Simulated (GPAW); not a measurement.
## W2CCl2 MXene monolayer in an electric field

How does W2CCl2 MXene monolayer screen a perpendicular field?

Method: GPAW, PAW setups; layer in a repeated cell with vacuum, relaxation of atoms and in-plane cell, in the first sound run; inputs show where later runs differ, in GPAW 26.7.0.

## 1. Set-up

The cell holds 5 atoms: 2 Cl, 2 W and 1 C. Cell: a = 3.125 Å, b = 3.125 Å, c = 21.863 Å, α = 90.0°, β = 90.0°, γ = 120.0°. Vacuum lies along c.

## 2. Relaxation

Forces are removed first; all later runs use this geometry.

Contents of run.py:

```python
import json
import numpy as np
from ase import Atoms
from ase.filters import FrechetCellFilter
from ase.optimize import BFGS
from gpaw import GPAW, PW

slab = Atoms(
    ['Cl', 'W', 'C', 'W', 'Cl'],
    positions=[
        [-0.00000, 1.80446, 8.00000],
        [1.56270, 0.90223, 9.69836],
        [0.00000, 0.00000, 10.93156],
        [-0.00000, 1.80446, 12.16477],
        [1.56270, 0.90223, 13.86312]],
    cell=[[3.12541, 0.0, 0.0], [-1.5627, 2.70668, 0.0], [0.0, 0.0, 21.8631]],
    pbc=[True, True, True])

slab.calc = GPAW(mode=PW(600), xc='PBE', kpts={'size': (12, 12, 1), 'gamma': True},
                 occupations={'name': 'fermi-dirac', 'width': 0.05}, nbands='160%',
                 convergence={'density': 1e-05}, maxiter=200,
                 symmetry={'tolerance': 1e-3}, txt='slab.txt')
result = {}
# The in-plane cell is free; stress needs a cell that repeats along all three vectors
path = []
opt = BFGS(FrechetCellFilter(slab, mask=[1, 1, 0, 0, 0, 1]), maxstep=0.2)
opt.attach(lambda: path.append((slab.get_potential_energy(), slab.positions.tolist(), slab.get_forces().tolist())))
result['relaxed'] = bool(opt.run(fmax=0.02, steps=45))
result['path'] = path
result['cell'] = slab.cell.tolist()
print('in-plane lattice', slab.cell.cellpar().round(4)[[0, 1, 5]])
energy = slab.get_potential_energy()
fermi = slab.calc.get_fermi_level()
v = slab.calc.get_electrostatic_potential().mean((0, 1)) - fermi
n = slab.calc.get_pseudo_density().mean((0, 1))
L = slab.cell[2, 2]
z = np.arange(len(v)) * L / len(v)
low, high = slab.positions[:, 2].min(), slab.positions[:, 2].max()
below, above = np.interp([low - 5.8, high + 5.8], z, v)
slopes = [np.interp(x, z, np.gradient(v, z)) for x in (low - 5.8, high + 5.8)]
eps = np.array([[slab.calc.get_eigenvalues(k, s) for k in range(len(slab.calc.get_ibz_k_points()))]
                for s in range(slab.calc.get_number_of_spins())]) - fermi
top, bottom = eps[eps < 0].max(), eps[eps > 0].min()
dipole = slab.get_dipole_moment()[2]
print(f'energy {energy:.4f} eV, Fermi level {fermi:.4f} eV, dipole {dipole:.5f} e A')
print(f'potential 5.8 A off the faces, from the Fermi level: lower {below:.4f} eV, upper {above:.4f} eV')
print(f'slope of the potential there: lower {slopes[0]:.5f}, upper {slopes[1]:.5f} eV/A')
print(f'nearest levels on the mesh: {top:.4f} and {bottom:.4f} eV')
print('magnetic moment', round(slab.get_magnetic_moment(), 3))
result.update(energy=energy, fermi=fermi, dipole=dipole, below=below, above=above, slopes=slopes, edges=[top, bottom],
              z=z.tolist(), v=v.tolist(), n=n.tolist(), positions=slab.positions.tolist(),
              forces=slab.get_forces(apply_constraint=False).tolist(), moments=slab.get_magnetic_moments().tolist())
json.dump(result, open('result.json', 'w'))
```

Started as:

```console
> OMP_NUM_THREADS=1 OPENBLAS_NUM_THREADS=1 python run.py
```

Output:

```text
Step          Energy          fmax
BFGS:    0      -35.563499        1.837653
BFGS:    1      -35.727642        1.743349
BFGS:    2      -36.054966        3.207172
BFGS:    3      -36.234312        2.047673
BFGS:    4      -36.376602        0.753637
BFGS:    5      -36.406198        0.731651
BFGS:    6      -36.476000        0.701754
BFGS:    7      -36.620031        0.989340
BFGS:    8      -36.774029        0.974639
BFGS:    9      -36.817365        0.842047
BFGS:   10      -36.912185        1.070665
BFGS:   11      -36.918516        0.369932
BFGS:   12      -36.937507        0.191083
BFGS:   13      -36.939957        0.177082
BFGS:   14      -36.940764        0.045676
BFGS:   15      -36.940800        0.001512
in-plane lattice [  3.3788   3.3788 120.    ]
energy -36.9323 eV, Fermi level 1.2225 eV, dipole 0.00051 e A
potential 5.8 A off the faces, from the Fermi level: lower 4.0334 eV, upper 4.0317 eV
slope of the potential there: lower 0.00034, upper 0.00035 eV/A
nearest levels on the mesh: -0.0411 and 0.0764 eV
magnetic moment 0.0
```

Elapsed: 29 min, on 1 thread of Arm Neoverse V1, shared host; peak memory 0.51 GiB.

This step gave:

```yaml
dipole_along_the_normal: 5.10e-4 e·Å
levels_nearest_the_fermi_level_on_the_mesh: -0.04114, 0.07643 eV from the Fermi level
```

The electrostatic potential energy of an electron (without an applied field's), less the Fermi level, planar mean oscillates, so the rows of the table below give means over windows of 1 Å about each position, cut where the curve ends. Its maxima inside the range that stand out by 2 % of the span (Å: eV): 9.0: -3.96, 10.7: -14.8, 11.2: -14.8, 12.9: -3.96. Its minima: 8.2: -17.5, 10.1: -22.0, 10.9: -16.1, 11.8: -22.0, 13.6: -17.5.

The electrostatic potential energy of an electron (without an applied field's), less the Fermi level, planar mean by z; means over each step:

| z (Å) | electrostatic potential energy of an electron (without an applied field's), less the Fermi level, planar mean (eV) |
| --- | --- |
| 0 | 4.03 |
| 1 | 4.03 |
| 2 | 4.03 |
| 3 | 4.03 |
| 4 | 4.03 |
| 5 | 4.03 |
| 6 | 3.99 |
| 7 | 2.84 |
| 8 | -10.6 |
| 9 | -6.54 |
| 10 | -18.6 |
| 11 | -15.6 |
| 12 | -17.7 |
| 13 | -7.02 |
| 14 | -8.66 |
| 15 | 3.28 |
| 16 | 4.00 |
| 17 | 4.03 |
| 18 | 4.03 |
| 19 | 4.03 |
| 20 | 4.03 |
| 21 | 4.03 |

The pseudo valence density, planar mean oscillates, so the rows of the table below give means over windows of 1.4 Å about each position, cut where the curve ends. Its maxima inside the range that stand out by 2 % of the span (Å: e/Å³): 8.6: 0.501, 10.0: 1.38, 11.9: 1.38, 13.3: 0.501. Its minima: 9.1: 0.316, 11.0: 0.737, 12.8: 0.316.

The pseudo valence density, planar mean by z; means over each step:

| z (Å) | pseudo valence density, planar mean (e/Å³) |
| --- | --- |
| 4.90 | 1.0e-4 |
| 6.30 | 0.0104 |
| 7.70 | 0.315 |
| 9.10 | 0.499 |
| 10.50 | 0.981 |
| 11.90 | 0.943 |
| 13.30 | 0.427 |
| 14.70 | 0.146 |
| 16.10 | 0.00167 |
| 17.50 | 1.9e-5 |

The relaxation lowered the energy of the cell by 1.38 eV (energies extrapolated to zero smearing; the optimiser's log prints free energies). The largest force left on a free atom is 0.0015 eV/Å.

## 3. The slab's potential

The work function is the vacuum plateau of the electrostatic potential less the Fermi level; a dipole layer lets the two faces have plateaus of their own.

This step: GPAW, PAW setups; slab in vacuum (GPAW 26.7.0).

The cell differs from the one that the last finished run ended in (c 21.863 → 21.452 Å).

Changes to run.py since step 2:

```diff
@@ -3,4 +3,2 @@
 from ase import Atoms
-from ase.filters import FrechetCellFilter
-from ase.optimize import BFGS
 from gpaw import GPAW, PW
@@ -10,23 +8,16 @@
     positions=[
-        [-0.00000, 1.80446, 8.00000],
-        [1.56270, 0.90223, 9.69836],
-        [0.00000, 0.00000, 10.93156],
-        [-0.00000, 1.80446, 12.16477],
-        [1.56270, 0.90223, 13.86312]],
-    cell=[[3.12541, 0.0, 0.0], [-1.5627, 2.70668, 0.0], [0.0, 0.0, 21.8631]],
-    pbc=[True, True, True])
+        [-0.00000, 1.95075, 8.00000],
+        [1.68939, 0.97538, 9.80856],
+        [0.00000, 0.00000, 10.72621],
+        [-0.00000, 1.95075, 11.64387],
+        [1.68939, 0.97538, 13.45242]],
+    cell=[[3.37879, -0.0, 0.0], [-1.68939, 2.92612, 0.0], [0.0, 0.0, 21.4524]],
+    pbc=[True, True, False])
 
-slab.calc = GPAW(mode=PW(600), xc='PBE', kpts={'size': (12, 12, 1), 'gamma': True},
+slab.calc = GPAW(mode=PW(500), xc='PBE', kpts={'size': (12, 12, 1), 'gamma': True},
                  occupations={'name': 'fermi-dirac', 'width': 0.05}, nbands='160%',
                  convergence={'density': 1e-05}, maxiter=200,
+                 poissonsolver={'dipolelayer': 'xy'},
                  symmetry={'tolerance': 1e-3}, txt='slab.txt')
 result = {}
-# The in-plane cell is free; stress needs a cell that repeats along all three vectors
-path = []
-opt = BFGS(FrechetCellFilter(slab, mask=[1, 1, 0, 0, 0, 1]), maxstep=0.2)
-opt.attach(lambda: path.append((slab.get_potential_energy(), slab.positions.tolist(), slab.get_forces().tolist())))
-result['relaxed'] = bool(opt.run(fmax=0.02, steps=45))
-result['path'] = path
-result['cell'] = slab.cell.tolist()
-print('in-plane lattice', slab.cell.cellpar().round(4)[[0, 1, 5]])
 energy = slab.get_potential_energy()
```

Output:

```text
energy -36.9045 eV, Fermi level 1.3230 eV, dipole 0.00049 e A
potential 5.8 A off the faces, from the Fermi level: lower 4.0365 eV, upper 4.0289 eV
slope of the potential there: lower 0.00001, upper -0.00001 eV/A
nearest levels on the mesh: -0.0412 and 0.0764 eV
magnetic moment 0.0
```

Wall time 1.7 min (1 thread); peak memory 0.27 GiB.

Numbers from this step:

```yaml
dipole_along_the_normal: 4.91e-4 e·Å
levels_nearest_the_fermi_level_on_the_mesh: -0.04117, 0.07643 eV from the Fermi level
upper_work_function: 4.029 eV
lower_work_function: 4.036 eV
```

The electrostatic potential energy of an electron (without an applied field's), less the Fermi level, planar mean oscillates, so the rows of the table below give means over windows of 1 Å about each position, cut where the curve ends. Its maxima inside the range that stand out by 2 % of the span (Å: eV): 8.8: -3.98, 10.4: -14.8, 11.0: -14.8, 12.6: -3.98. Its minima: 8.0: -17.3, 9.9: -22.0, 10.7: -16.1, 11.6: -22.0, 13.4: -17.4.

Table of electrostatic potential energy of an electron (without an applied field's), less the Fermi level, planar mean by z; means over each step:

| z (Å) | electrostatic potential energy of an electron (without an applied field's), less the Fermi level, planar mean (eV) |
| --- | --- |
| 0 | 4.04 |
| 1 | 4.04 |
| 2 | 4.04 |
| 3 | 4.04 |
| 4 | 4.04 |
| 5 | 4.03 |
| 6 | 3.95 |
| 7 | 1.65 |
| 8 | -12.0 |
| 9 | -7.70 |
| 10 | -18.8 |
| 11 | -16.5 |
| 12 | -15.0 |
| 13 | -9.13 |
| 14 | -4.79 |
| 15 | 3.65 |
| 16 | 4.01 |
| 17 | 4.03 |
| 18 | 4.03 |
| 19 | 4.03 |
| 20 | 4.03 |
| 21 | 4.03 |

Pseudo valence density, planar mean against z:

| z (Å) | pseudo valence density, planar mean (e/Å³) |
| --- | --- |
| 0.00 | -1.7e-6 |
| 0.57 | 1.7e-6 |
| 1.15 | -1.7e-6 |
| 1.72 | 1.8e-6 |
| 2.30 | -1.7e-6 |
| 2.87 | 2.1e-6 |
| 3.45 | 0 |
| 4.02 | 8.4e-6 |
| 4.60 | 3.3e-5 |
| 5.17 | 2.2e-4 |
| 5.75 | 0.00137 |
| 6.32 | 0.00949 |
| 6.90 | 0.0687 |
| 7.47 | 0.358 |
| 8.04 | 0.456 |
| 8.62 | 0.395 |
| 9.19 | 0.427 |
| 9.77 | 1.39 |
| 10.34 | 0.824 |
| 10.92 | 0.748 |
| 11.49 | 1.32 |
| 12.07 | 0.687 |
| 12.64 | 0.326 |
| 13.22 | 0.505 |
| 13.79 | 0.457 |
| 14.37 | 0.129 |
| 14.94 | 0.0183 |
| 15.51 | 0.00259 |
| 16.09 | 3.9e-4 |
| 16.66 | 6.6e-5 |
| 17.24 | 9.0e-6 |
| 17.81 | 4.1e-6 |
| 18.39 | -1.4e-6 |
| 18.96 | 1.9e-6 |
| 19.54 | -1.7e-6 |
| 20.11 | 1.7e-6 |
| 20.69 | -1.7e-6 |
| 21.26 | 1.7e-6 |

The potential is flat to 1.2e-5 eV/Å where it is read, so the vacuum is wide enough.

## 4. Field on

A uniform field along the normal polarises the slab; the atoms stay fixed, so this is the electronic response alone.

Changes to run.py since step 3:

```diff
@@ -4,2 +4,3 @@
 from gpaw import GPAW, PW
+from gpaw.external import ConstantElectricField
 
@@ -20,2 +21,3 @@
                  poissonsolver={'dipolelayer': 'xy'},
+                 external=ConstantElectricField(-0.2, [0, 0, 1]),
                  symmetry={'tolerance': 1e-3}, txt='slab.txt')
```

Output:

```text
energy -36.9121 eV, Fermi level 1.3215 eV, dipole -0.07598 e A
potential 5.8 A off the faces, from the Fermi level: lower 3.3399 eV, upper 4.7305 eV
slope of the potential there: lower 0.00001, upper -0.00001 eV/A
nearest levels on the mesh: -0.0410 and 0.0763 eV
magnetic moment 0.0
```

Run time: 6.9 min. Hardware: 1 thread; peak memory 0.61 GiB.

Numbers from this step:

| Quantity | Value |
| --- | --- |
| dipole along the normal | -0.07598 e·Å |
| levels nearest the Fermi level on the mesh | -0.04104, 0.07632 eV from the Fermi level |
| potential below the slab, the applied field's own ramp left out | 3.340 eV from the Fermi level |
| potential above the slab, the applied field's own ramp left out | 4.730 eV from the Fermi level |

The electrostatic potential energy of an electron (without an applied field's), less the Fermi level, planar mean oscillates, so the rows of the table below give means over windows of 1 Å about each position, cut where the curve ends. Its maxima inside the range that stand out by 2 % of the span (Å: eV): 8.8: -4.34, 10.4: -14.9, 11.0: -14.8, 12.7: -3.60. Its minima: 8.0: -17.9, 9.9: -22.2, 10.7: -16.1, 11.6: -21.8, 13.4: -16.8.

Table of electrostatic potential energy of an electron (without an applied field's), less the Fermi level, planar mean by z; means over each step:

z (Å), electrostatic potential energy of an electron (without an applied field's), less the Fermi level, planar mean (eV) and a bar from the least value:
```
        0        3.6 #############################
        1        3.3 ############################
        2        3.3 ############################
        3        3.3 ############################
        4        3.3 ############################
        5        3.3 ############################
        6        3.3 ############################
        7        1.0 #########################
        8      -12.5 ########
        9       -8.0 ##############
       10      -18.9 
       11      -16.4 ###
       12      -14.7 #####
       13       -8.7 #############
       14       -4.2 ###################
       15        4.3 #############################
       16        4.7 ##############################
       17        4.7 ##############################
       18        4.7 ##############################
       19        4.7 ##############################
       20        4.7 ##############################
       21        4.6 ##############################
```

The dipole is now -0.0760 e Å, against 4.9e-4 in the run without a field.

## 5. In a field

Changes to run.py since step 4:

```diff
@@ -21,3 +21,3 @@
                  poissonsolver={'dipolelayer': 'xy'},
-                 external=ConstantElectricField(-0.2, [0, 0, 1]),
+                 external=ConstantElectricField(-0.1, [0, 0, 1]),
                  symmetry={'tolerance': 1e-3}, txt='slab.txt')
```

Output:

```text
energy -36.9064 eV, Fermi level 1.3226 eV, dipole -0.03798 e A
potential 5.8 A off the faces, from the Fermi level: lower 3.6857 eV, upper 4.3809 eV
slope of the potential there: lower 0.00001, upper -0.00001 eV/A
nearest levels on the mesh: -0.0411 and 0.0763 eV
magnetic moment 0.0
```

The job ended after 7.1 min (1 thread; peak memory 0.61 GiB).

This step gave:

| Item | Value |
| --- | --- |
| dipole along the normal | -0.03798 e·Å |
| levels nearest the Fermi level on the mesh | -0.04105, 0.07633 eV from the Fermi level |
| potential below the slab, the applied field's own ramp left out | 3.686 eV from the Fermi level |
| potential above the slab, the applied field's own ramp left out | 4.381 eV from the Fermi level |

The electrostatic potential energy of an electron (without an applied field's), less the Fermi level, planar mean oscillates, so the rows of the table below give means over windows of 1 Å about each position, cut where the curve ends. Its maxima inside the range that stand out by 2 % of the span (Å: eV): 8.8: -4.16, 10.4: -14.8, 11.0: -14.8, 12.7: -3.79. Its minima: 8.0: -17.6, 9.9: -22.1, 10.7: -16.1, 11.6: -21.9, 13.4: -17.1.

Table of electrostatic potential energy of an electron (without an applied field's), less the Fermi level, planar mean by z; means over each step:

| z (Å) | electrostatic potential energy of an electron (without an applied field's), less the Fermi level, planar mean (eV) |
| --- | --- |
| 0 | 3.82 |
| 1 | 3.69 |
| 2 | 3.69 |
| 3 | 3.69 |
| 4 | 3.69 |
| 5 | 3.68 |
| 6 | 3.61 |
| 7 | 1.32 |
| 8 | -12.2 |
| 9 | -7.87 |
| 10 | -18.9 |
| 11 | -16.5 |
| 12 | -14.8 |
| 13 | -8.92 |
| 14 | -4.48 |
| 15 | 3.99 |
| 16 | 4.37 |
| 17 | 4.38 |
| 18 | 4.38 |
| 19 | 4.38 |
| 20 | 4.38 |
| 21 | 4.34 |

The dipole is now -0.0380 e Å, against 4.9e-4 in the run without a field.

## 6. In a field

Changes to run.py since step 5:

```diff
@@ -21,3 +21,3 @@
                  poissonsolver={'dipolelayer': 'xy'},
-                 external=ConstantElectricField(-0.1, [0, 0, 1]),
+                 external=ConstantElectricField(-0.05, [0, 0, 1]),
                  symmetry={'tolerance': 1e-3}, txt='slab.txt')
```

Output:

```text
energy -36.9049 eV, Fermi level 1.3229 eV, dipole -0.01899 e A
potential 5.8 A off the faces, from the Fermi level: lower 3.8591 eV, upper 4.2066 eV
slope of the potential there: lower 0.00001, upper -0.00001 eV/A
nearest levels on the mesh: -0.0411 and 0.0763 eV
magnetic moment 0.0
```

It took 7 min on 1 thread; peak memory 0.61 GiB.

## 7. Field on

Changes to run.py since step 6:

```diff
@@ -21,3 +21,3 @@
                  poissonsolver={'dipolelayer': 'xy'},
-                 external=ConstantElectricField(-0.05, [0, 0, 1]),
+                 external=ConstantElectricField(0.05, [0, 0, 1]),
                  symmetry={'tolerance': 1e-3}, txt='slab.txt')
```

Output:

```text
energy -36.9049 eV, Fermi level 1.3229 eV, dipole 0.01899 e A
potential 5.8 A off the faces, from the Fermi level: lower 4.2067 eV, upper 3.8590 eV
slope of the potential there: lower 0.00001, upper -0.00001 eV/A
nearest levels on the mesh: -0.0411 and 0.0763 eV
magnetic moment 0.0
```

Elapsed: 7.1 min, on 1 thread; peak memory 0.61 GiB.

Electrostatic potential energy of an electron (without an applied field's), less the Fermi level, planar mean against z:

| z (Å) | electrostatic potential energy of an electron (without an applied field's), less the Fermi level, planar mean (eV) |
| --- | --- |
| 0.0 | 4.03 |
| 0.5 | 4.21 |
| 1.0 | 4.21 |
| 1.5 | 4.21 |
| 2.0 | 4.21 |
| 2.5 | 4.21 |
| 3.0 | 4.21 |
| 3.5 | 4.21 |
| 4.0 | 4.21 |
| 4.5 | 4.21 |
| 5.0 | 4.20 |
| 5.5 | 4.19 |
| 6.0 | 4.15 |
| 6.5 | 3.92 |
| 7.0 | 2.67 |
| 7.5 | -3.90 |
| 8.0 | -17.1 |
| 8.5 | -6.17 |
| 9.0 | -5.45 |
| 9.5 | -17.0 |
| 10.0 | -20.6 |
| 10.5 | -15.0 |
| 11.0 | -14.9 |
| 11.5 | -21.3 |
| 12.0 | -15.9 |
| 12.5 | -5.10 |
| 13.0 | -7.34 |
| 13.5 | -17.3 |
| 14.0 | -3.06 |
| 14.5 | 2.56 |
| 15.0 | 3.62 |
| 15.5 | 3.81 |
| 16.0 | 3.85 |
| 16.5 | 3.86 |
| 17.0 | 3.86 |
| 17.5 | 3.86 |
| 18.0 | 3.86 |
| 18.5 | 3.86 |
| 19.0 | 3.86 |
| 19.5 | 3.86 |
| 20.0 | 3.86 |
| 20.5 | 3.86 |
| 21.0 | 3.86 |

## 8. In a field

Changes to run.py since step 7:

```diff
@@ -21,3 +21,3 @@
                  poissonsolver={'dipolelayer': 'xy'},
-                 external=ConstantElectricField(0.05, [0, 0, 1]),
+                 external=ConstantElectricField(0.1, [0, 0, 1]),
                  symmetry={'tolerance': 1e-3}, txt='slab.txt')
```

Output:

```text
energy -36.9064 eV, Fermi level 1.3226 eV, dipole 0.03799 e A
potential 5.8 A off the faces, from the Fermi level: lower 4.3809 eV, upper 3.6857 eV
slope of the potential there: lower 0.00001, upper -0.00001 eV/A
nearest levels on the mesh: -0.0411 and 0.0763 eV
magnetic moment 0.0
```

Elapsed: 7 min, on 1 thread; peak memory 0.61 GiB.

The dipole is now 0.0380 e Å, against 4.9e-4 in the run without a field.

(Continued in part 2 of 2.)

[Logs are printed without paths, hosts, clocks, repeated set-up lines and the standing remarks that a program may print on its own settings, such as how far it seeks lower states.]

[Hosts, paths, dates, database ids (printed as entryN), source tags and the programs' standing remarks are cut or masked in the printed files.]
